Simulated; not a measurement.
## Simulated STM of Ir(100)-(2x1)-Mn, hollow site

Wanted: filled- and empty-state images of Ir(100)-(2x1)-Mn, hollow site.

Method: plane-wave DFT, PBEsol, built-in PAW, in the first sound run; inputs show where later runs differ.

Most raw output is cut from this account.

### Step 1. The starting structure

The cell holds 9 atoms: 8 Ir and 1 Mn. Cell: a = 5.431 Å, b = 2.715 Å, c = 24.874 Å, α = 90.0°, β = 90.0°, γ = 90.0°. Vacuum lies along c.

### Step 2. Relaxing the slab

The structure is relaxed first, because levels and dipoles at a surface follow the positions of the outer atoms.

File input.yaml:

```yaml
crystal:
  lattice:
    - [5.4305800795, 0.0, 0.0]
    - [0.0, 2.7152900398, 0.0]
    - [0.0, 0.0, 24.8735751702]
  atoms:
    - { symbol: Ir, position: [0.25, 0.5, 0.3417281168] }
    - { symbol: Ir, position: [0.75, 0.5, 0.3417281168] }
    - { symbol: Ir, position: [0.0, 0.0, 0.4189184678] }
    - { symbol: Ir, position: [0.5, 0.0, 0.4189184678] }
    - { symbol: Ir, position: [0.25, 0.5, 0.4961088189] }
    - { symbol: Ir, position: [0.75, 0.5, 0.4961088189] }
    - { symbol: Ir, position: [0.0, 0.0, 0.57329917] }
    - { symbol: Ir, position: [0.5, 0.0, 0.57329917] }
    - { symbol: Mn, position: [0.25, 0.5, 0.6582718832], spin: 3.5 }
magnetization:
  spin_polarized: true
kpoints:
  mp_grid: { grid: [5, 10, 1] }
hamiltonian:
  xc: pbesol
scf:
  occupations: { method: fermi_dirac, width: 0.1 }
  convergence: { dr2_threshold: 1.0e-08 }
efield:
  axis: 3
  dipole_correction: true
  ramp_position: 0.97
  ramp_width: 0.06
relax:
  f_tol: 0.015
  max_steps: 90
  constraints: [{ sites: [0, 1, 2, 3] }]
output:
  write_potential: true
  write_density: true
  volumetric_format: npy
```

Launch:

```console
$ dft run input.yaml --threads 4 --pin off --max-ram 6144MiB --backend cpu --events-out ev --progress --plain --runs-dir out
```

Wall time 4.7 min (4 threads of Arm Neoverse V1, shared host); peak memory 1.6 GiB.

The steps of the relaxation:

| step | energy less that of the first step (eV) | largest force component (eV/Å) |
| --- | --- | --- |
| 1 | 0.0000 | 2.1555 |
| 2 | -0.4100 | 1.5055 |
| 3 | -0.6170 | 0.5257 |
| 4 | -0.6671 | 0.2033 |
| 5 | -0.6742 | 0.0569 |
| 6 | -0.6745 | 0.0081 |

The run keeps the 4 symmetry operations that it works with, so distortions that break them were not tested.

The atoms that moved most (Å):

| atom | dx | dy | dz | length |
| --- | --- | --- | --- | --- |
| Mn9 | 0.000 | 0.000 | -0.539 | 0.539 |
| Ir8 | 0.042 | 0.000 | -0.026 | 0.049 |
| Ir7 | -0.042 | 0.000 | -0.026 | 0.049 |
| Ir6 | 0.000 | 0.000 | -0.027 | 0.027 |

This step gave:

```yaml
energy_at_zero_smearing: -98255.1874 eV
total_moment: 3.792 μB
work_function_upper_face: 3.903 eV
work_function_lower_face: 5.661 eV
dipole_along_the_normal: 0.1433 e·Å
step_between_the_vacuum_levels: -1.758 eV
```

Site moment by atom:

| atom | site moment (μB) |
| --- | --- |
| Ir1 | -0.01 |
| Ir2 | -0.07 |
| Ir3 | 0.00 |
| Ir4 | 0.00 |
| Ir5 | 0.03 |
| Ir6 | -0.09 |
| Ir7 | 0.00 |
| Ir8 | 0.00 |
| Mn9 | 3.53 |

The relaxation took 6 steps and lowered the energy by 0.67 eV; the largest force on the free atoms ends at 0.0081 eV/Å.

The work function of the upper face is 3.90 eV.

### Step 3. Band densities for the images

This step: plane-wave DFT, PBEsol, built-in PAW; Tersoff-Hamann images.

In the Tersoff-Hamann model the current follows the density of the states between the Fermi level and the bias, at the tip's place. That density is a faint tail, so the mesh is dense, empty bands are added and converged tightly, and narrow windows give the spectrum.

File input.yaml:

```yaml
crystal:
  lattice:
    - [5.4305800795, 0.0, 0.0]
    - [0.0, 2.7152900398, 0.0]
    - [0.0, 0.0, 24.8735751702]
  atoms:
    - { symbol: Ir, position: [0.25, 0.5, 0.3417281168] }
    - { symbol: Ir, position: [0.75, 0.5, 0.3417281168] }
    - { symbol: Ir, position: [0.0, 0.0, 0.4189184678] }
    - { symbol: Ir, position: [0.5, 0.0, 0.4189184678] }
    - { symbol: Ir, position: [0.25, 0.5, 0.4962447795] }
    - { symbol: Ir, position: [0.75, 0.5, 0.495009562] }
    - { symbol: Ir, position: [-0.0076515186, 0.0, 0.5722367656] }
    - { symbol: Ir, position: [0.5076515186, 0.0, 0.5722367656] }
    - { symbol: Mn, position: [0.25, 0.5, 0.6366127323], spin: 3.5 }
magnetization:
  spin_polarized: true
kpoints:
  mp_grid: { grid: [12, 22, 1] }
hamiltonian:
  xc: pbesol
scf:
  occupations: { method: fermi_dirac, width: 0.05 }
  convergence: { dr2_threshold: 1.0e-09 }
  n_extra_bands: 20
efield:
  axis: 3
  dipole_correction: true
  ramp_position: 0.97
  ramp_width: 0.06
output:
  band_densities:
    - { e_range: [-0.05, 0] }
    - { e_range: [-0.4, 0] }
    - { e_range: [-1.2, 0] }
    - { e_range: [0, 0.05] }
    - { e_range: [0, 0.4] }
    - { e_range: [0, 1.2] }
    - { e_range: [-2.0, -1.8] }
    - { e_range: [-1.8, -1.6] }
    - { e_range: [-1.6, -1.4] }
    - { e_range: [-1.4, -1.2] }
    - { e_range: [-1.2, -1.0] }
    - { e_range: [-1.0, -0.8] }
    - { e_range: [-0.8, -0.6] }
    - { e_range: [-0.6, -0.4] }
    - { e_range: [-0.4, -0.2] }
    - { e_range: [-0.2, 0.0] }
    - { e_range: [0.0, 0.2] }
    - { e_range: [0.2, 0.4] }
    - { e_range: [0.4, 0.6] }
    - { e_range: [0.6, 0.8] }
    - { e_range: [0.8, 1.0] }
    - { e_range: [1.0, 1.2] }
    - { e_range: [1.2, 1.4] }
    - { e_range: [1.4, 1.6] }
    - { e_range: [1.6, 1.8] }
    - { e_range: [1.8, 2.0] }
  band_residual_tolerance: 0.0001
  dos: { projected: true, e_range: [-5, 4] }
  write_potential: true
  write_density: true
  volumetric_format: npy
```

Wall time 7.8 min (4 threads); peak memory 5.3 GiB.

This step gave:

* energy at zero smearing: -98255.1238 eV
* total moment: 3.821 μB
* work function, upper face: 3.899 eV
* work function, lower face: 5.652 eV
* dipole along the normal: 0.1428 e·Å
* decay constant at -0.05 V: 1.106 Å⁻¹
* decay constant at -0.4 V: 1.098 Å⁻¹
* decay constant at -1.2 V: 1.150 Å⁻¹
* decay constant at +0.05 V: 1.058 Å⁻¹
* decay constant at +0.4 V: 1.042 Å⁻¹
* decay constant at +1.2 V: 0.9578 Å⁻¹
* step between the vacuum levels: -1.752 eV

Tip height over the top atom over a1 and a2. Constant current at the density 1.360e-06 e/Å^3, sample bias +0.05 V, tip polarisation 0.4 along the up spin.

Ten even steps from '0' (3.48 Å) to '9' (4.22 Å):
```
67899999876532000235
67899999876532000235
67899999876532000235
67899999876532000235
67899999876532000235
67899999876532000235
67899999876532000235
67899999876532000235
67899999876532000235
67899999876532000235
67899999876532000235
67899999876532000235
67899999876532000235
67899999876532000235
67899999876532000235
67899999876532000235
67899999876532000235
67899999876532000235
67899999876532000235
67899999876532000235
```
Columns: a1 from 0 to 0.95; rows upwards: a2 from 0 to 0.95.

Tip height over the top atom over a1 and a2. Constant current at the density 6.956e-06 e/Å^3, sample bias -0.4 V.

Values in Å, 12 rows by 16 columns, each cell a mean:
```
4.01 4.09 4.15 4.19 4.20 4.18 4.14 4.08 3.97 3.86 3.74 3.64 3.61 3.66 3.76 3.88
4.01 4.09 4.15 4.19 4.20 4.18 4.14 4.08 3.97 3.86 3.74 3.64 3.60 3.66 3.76 3.88
4.00 4.09 4.15 4.18 4.20 4.18 4.14 4.08 3.97 3.86 3.74 3.64 3.60 3.66 3.76 3.88
4.00 4.09 4.15 4.18 4.20 4.18 4.14 4.08 3.97 3.86 3.74 3.64 3.60 3.66 3.76 3.88
4.00 4.09 4.15 4.18 4.19 4.18 4.14 4.07 3.97 3.86 3.74 3.64 3.60 3.66 3.76 3.88
4.00 4.09 4.15 4.18 4.19 4.18 4.14 4.07 3.97 3.86 3.74 3.64 3.60 3.66 3.76 3.88
4.00 4.09 4.15 4.18 4.19 4.18 4.14 4.07 3.97 3.86 3.74 3.64 3.60 3.66 3.76 3.88
4.00 4.09 4.15 4.18 4.19 4.18 4.14 4.08 3.97 3.86 3.74 3.64 3.60 3.66 3.76 3.88
4.00 4.09 4.15 4.18 4.20 4.18 4.14 4.08 3.97 3.86 3.74 3.64 3.60 3.66 3.76 3.88
4.01 4.09 4.15 4.19 4.20 4.18 4.14 4.08 3.97 3.86 3.74 3.64 3.60 3.66 3.76 3.88
4.01 4.09 4.15 4.19 4.20 4.18 4.14 4.08 3.97 3.86 3.74 3.64 3.61 3.66 3.76 3.88
4.01 4.09 4.15 4.19 4.20 4.18 4.14 4.08 3.97 3.86 3.74 3.64 3.61 3.66 3.76 3.88
```
Columns: a1 from 0 to 0.95; rows upwards: a2 from 0 to 0.95.

Tip height over the top atom over a1 and a2. Constant current at the density 9.014e-06 e/Å^3, sample bias -0.4 V, tip polarisation 0.4 along the up spin.

Ten even steps from '0' (3.57 Å) to '9' (4.21 Å):
```
67899999876531000135
67899999876531000135
67899999876531000135
67899999876531000135
67899999876531000135
67899999876531000135
67899999876531000135
67899999876531000135
67899999876531000135
67899999876531000135
67899999876531000135
67899999876531000135
67899999876531000135
67899999876531000135
67899999876531000135
67899999876531000135
67899999876531000135
67899999876531000135
67899999876531000135
67899999876531000135
```
Columns: a1 from 0 to 0.95; rows upwards: a2 from 0 to 0.95.

Tip height over the top atom over a1 and a2. Constant current at the density 2.905e-05 e/Å^3, sample bias -1.2 V, tip polarisation 0.4 along the up spin.

Ten even steps from '_' (3.50 Å) to '@' (4.22 Å):
```
**##%%@@@@@@@@@@%%##**++--..______..--++
**##%%@@@@@@@@@@%%##**++--..______..--++
**##%%@@@@@@@@@@%%##**++--..______..--++
**##%%@@@@@@@@@@%%##**++--..______..--++
**##%%@@@@@@@@@@%%##**++--..______..--++
**##%%@@@@@@@@@@%%##**++--::______::--++
**##%%@@@@@@@@@@%%##**++--::______::--++
**##%%@@@@@@@@@@%%##**++--::______::--++
**##%%@@@@@@@@@@%%##**++--::______::--++
**##%%@@@@@@@@@@%%##**++--::______::--++
**##%%@@@@@@@@@@%%##**++--::______::--++
**##%%@@@@@@@@@@%%##**++--::______::--++
**##%%@@@@@@@@@@%%##**++--::______::--++
**##%%@@@@@@@@@@%%##**++--::______::--++
**##%%@@@@@@@@@@%%##**++--..______..--++
**##%%@@@@@@@@@@%%##**++--..______..--++
**##%%@@@@@@@@@@%%##**++--..______..--++
**##%%@@@@@@@@@@%%##**++--..______..--++
**##%%@@@@@@@@@@%%##**++--..______..--++
**##%%@@@@@@@@@@%%##**++--..______..--++
```
Columns: a1 from 0 to 0.95; rows upwards: a2 from 0 to 0.95.

Density over a1 and a2. Constant height 4 Å over the top atom, sample bias +1.2 V.

Values in units of 1e-4 e/Å³, 12 rows by 16 columns, each cell a mean:
```
0.8 0.9 1.1 1.2 1.2 1.1 1.0 0.9 0.7 0.6 0.5 0.4 0.4 0.4 0.5 0.6
0.8 0.9 1.1 1.2 1.2 1.1 1.0 0.9 0.7 0.6 0.5 0.4 0.4 0.4 0.5 0.6
0.8 0.9 1.0 1.1 1.2 1.1 1.0 0.9 0.7 0.6 0.5 0.4 0.4 0.4 0.5 0.6
0.8 0.9 1.0 1.1 1.2 1.1 1.0 0.9 0.7 0.6 0.5 0.4 0.4 0.4 0.5 0.6
0.7 0.9 1.0 1.1 1.2 1.1 1.0 0.9 0.7 0.6 0.5 0.4 0.4 0.4 0.5 0.6
0.7 0.9 1.0 1.1 1.2 1.1 1.0 0.9 0.7 0.6 0.5 0.4 0.4 0.4 0.5 0.6
0.7 0.9 1.0 1.1 1.2 1.1 1.0 0.9 0.7 0.6 0.5 0.4 0.4 0.4 0.5 0.6
0.8 0.9 1.0 1.1 1.2 1.1 1.0 0.9 0.7 0.6 0.5 0.4 0.4 0.4 0.5 0.6
0.8 0.9 1.0 1.1 1.2 1.1 1.0 0.9 0.7 0.6 0.5 0.4 0.4 0.4 0.5 0.6
0.8 0.9 1.1 1.2 1.2 1.1 1.0 0.9 0.7 0.6 0.5 0.4 0.4 0.4 0.5 0.6
0.8 0.9 1.1 1.2 1.2 1.1 1.0 0.9 0.7 0.6 0.5 0.4 0.4 0.4 0.5 0.6
0.8 0.9 1.1 1.2 1.2 1.1 1.0 0.9 0.7 0.6 0.5 0.4 0.4 0.4 0.5 0.6
```
Columns: a1 from 0 to 0.95; rows upwards: a2 from 0 to 0.95.

Local density of states 4 A over the top atom against energy, zero at the Fermi level; values in e/(Å³ eV):

| energy (eV) | mean over the cell | over Mn (atom 9) | over Ir (atom 7) |
| --- | --- | --- | --- |
| -1.90 | 3.4e-6 | 5.4e-6 | 3.2e-6 |
| -1.70 | 8.8e-6 | 1.4e-5 | 8.5e-6 |
| -1.50 | 1.1e-5 | 1.9e-5 | 1.1e-5 |
| -1.30 | 3.0e-5 | 5.2e-5 | 2.8e-5 |
| -1.10 | 1.5e-5 | 2.6e-5 | 1.4e-5 |
| -0.90 | 2.2e-5 | 3.9e-5 | 2.0e-5 |
| -0.70 | 2.3e-5 | 4.0e-5 | 2.2e-5 |
| -0.50 | 1.6e-5 | 2.5e-5 | 1.5e-5 |
| -0.30 | 1.3e-5 | 2.0e-5 | 1.3e-5 |
| -0.10 | 2.1e-5 | 3.4e-5 | 2.1e-5 |
| -0.03 | 1.3e-5 | 1.9e-5 | 1.3e-5 |
| 0.03 | 2.0e-5 | 3.3e-5 | 2.0e-5 |
| 0.10 | 2.4e-5 | 3.7e-5 | 2.3e-5 |
| 0.30 | 2.5e-5 | 4.0e-5 | 2.4e-5 |
| 0.50 | 5.8e-5 | 8.8e-5 | 5.7e-5 |
| 0.70 | 5.2e-5 | 8.0e-5 | 5.1e-5 |
| 0.90 | 9.0e-5 | 1.4e-4 | 8.9e-5 |
| 1.10 | 1.3e-4 | 2.0e-4 | 1.3e-4 |
| 1.30 | 2.9e-4 | 4.5e-4 | 2.9e-4 |
| 1.50 | 5.2e-4 | 8.2e-4 | 5.0e-4 |
| 1.70 | 3.2e-4 | 4.6e-4 | 3.1e-4 |
| 1.90 | 2.6e-4 | 3.9e-4 | 2.5e-4 |

Table of spin polarisation of the vacuum states at 4 A by energy, zero at the Fermi level:

| energy (eV) | mean over the cell | over Mn (atom 9) | over Ir (atom 7) |
| --- | --- | --- | --- |
| -1.90 | 0.730 | 0.806 | 0.704 |
| -1.70 | 0.773 | 0.831 | 0.759 |
| -1.50 | 0.823 | 0.860 | 0.808 |
| -1.30 | 0.885 | 0.929 | 0.873 |
| -1.10 | 0.844 | 0.911 | 0.825 |
| -0.90 | 0.886 | 0.928 | 0.873 |
| -0.70 | 0.840 | 0.884 | 0.826 |
| -0.50 | 0.779 | 0.840 | 0.759 |
| -0.30 | 0.600 | 0.669 | 0.581 |
| -0.10 | 0.828 | 0.872 | 0.811 |
| -0.03 | 0.639 | 0.727 | 0.614 |
| 0.03 | 0.854 | 0.874 | 0.838 |
| 0.10 | 0.762 | 0.803 | 0.743 |
| 0.30 | 0.653 | 0.686 | 0.631 |
| 0.50 | 0.598 | 0.639 | 0.587 |
| 0.70 | -0.125 | -0.0949 | -0.146 |
| 0.90 | 0.346 | 0.397 | 0.311 |
| 1.10 | 0.475 | 0.545 | 0.445 |
| 1.30 | -0.331 | -0.277 | -0.336 |
| 1.50 | -0.512 | -0.523 | -0.513 |
| 1.70 | -0.271 | -0.218 | -0.274 |
| 1.90 | 0.571 | 0.612 | 0.563 |

States from -0.05 to 0 eV. Table of planar mean of the window's density by height over the top atom:

| height over the top atom (Å) | planar mean of the window's density (e/Å³) |
| --- | --- |
| 1.50 | 1.4e-4 |
| 1.75 | 8.3e-5 |
| 2.00 | 5.0e-5 |
| 2.25 | 2.9e-5 |
| 2.50 | 1.7e-5 |
| 2.75 | 1.0e-5 |
| 3.00 | 5.8e-6 |
| 3.25 | 3.4e-6 |
| 3.50 | 2.0e-6 |
| 3.75 | 1.1e-6 |
| 4.00 | 6.5e-7 |
| 4.25 | 3.7e-7 |
| 4.50 | 2.1e-7 |
| 4.75 | 1.2e-7 |
| 5.00 | 7.0e-8 |
| 5.25 | 4.0e-8 |
| 5.50 | 2.3e-8 |
| 5.75 | 1.3e-8 |
| 6.00 | 7.4e-9 |
| 6.25 | 4.2e-9 |
| 6.50 | 2.4e-9 |
| 6.75 | 1.4e-9 |
| 7.00 | 7.9e-10 |
| 7.25 | 4.5e-10 |

Projected DOS per atom over height of the atomic layer and energy from the Fermi level. Layers: Ir2 Ir2 Ir2 Ir2 Mn from below.

Ten even steps from '_' (0.15 states/eV) to '@' (2.96 states/eV), each cell a mean:
```
__________
__________
__________
________::
________++
______..@@
..::....++
======::++
------::--
==--::--..
++--::--::
**--::==--
==::------
==::--====
**::--==**
**::::==##
--..::--**
++======--
==++++++--
::----==::
------==..
::--::--__
```
Columns: height of the atomic layer (Å) from 8.5 to 15.8 (not evenly spaced); rows upwards: energy from the Fermi level (eV) from -4.97 to 3.92.

Site moment by atom:

| atom | site moment (μB) |
| --- | --- |
| Ir1 | -0.01 |
| Ir2 | -0.07 |
| Ir3 | 0.00 |
| Ir4 | 0.00 |
| Ir5 | 0.02 |
| Ir6 | -0.10 |
| Ir7 | 0.00 |
| Ir8 | 0.00 |
| Mn9 | 3.54 |

Spin density in the ca plane at fractional y = 0.500, with atoms of Ir and Mn within 0.2 Å of it.

Ten even steps from '0' (0.0 e/Å³) to '9' (5.8 e/Å³), each cell a mean:
```
00000000000000000000000000000000000000000000
00000000000000000000000000000000000000000000
00000000000000000000000000000000000000000000
00000000000000000000000000000000000000000000
00000000000000000000000000000000000000000000
00000000000000000000000000000000000000000000
00000000000000000000000000000000000000000000
00000000000000000000000000000000000000000000
00000000000000000000000011000000000000000000
00000000000000000000000265100000000000000000
00000000000000000000000497100000000000000000
00000000000000000000000132000000000000000000
00000000000000000000000000000000000000000000
00000000000000000000000000000000000000000000
```
Columns run along c (16.0 Å, from fractional 0.28 to 0.93 of the cell), rows up along a (5.4 Å). Atoms in or near the plane, at fractional coordinates: Ir at (0.34, 0.25), Ir at (0.34, 0.75), Ir at (0.50, 0.25), Ir at (0.50, 0.75), Mn at (0.64, 0.25).

Band density in the ca plane at fractional y = 0.500, with atoms of Ir and Mn within 0.2 Å of it.

Ten steps, logarithmic in the rise over the least value, from '0' (0.000 Å⁻³) to '9' (0.052 Å⁻³), each cell a mean:
```
23444421222112443112333211100000000000000000
35677752111135665322222210000000000000000000
46888885100257777531111100000000000000000000
46888985200268778631111100000000000000000000
35778764111146776421222110000000000000000000
24556531122123554222233211000000000000000000
23333321222101232112333221110000000000000000
23444421121112343212222223210000000000000000
34677752111135675321211455421000000000000000
36788874100147777531102798521000000000000000
46888885100157777631102799421000000000000000
35778863100146776421111577421000000000000000
24556531111124554222221234321000000000000000
23333311222101232112332222210000000000000000
```
Columns run along c (16.0 Å, from fractional 0.28 to 0.93 of the cell), rows up along a (5.4 Å). Atoms in or near the plane, at fractional coordinates: Ir at (0.34, 0.25), Ir at (0.34, 0.75), Ir at (0.50, 0.25), Ir at (0.50, 0.75), Mn at (0.64, 0.25).

(Continued in part 2 of 2.)

[Logs are printed without paths, hosts, clocks, repeated set-up lines and the standing remarks that a program may print on its own settings, such as how far it seeks lower states.]

[Hosts, paths, dates, database ids (printed as entryN), source tags and the programs' standing remarks are cut or masked in the printed files.]
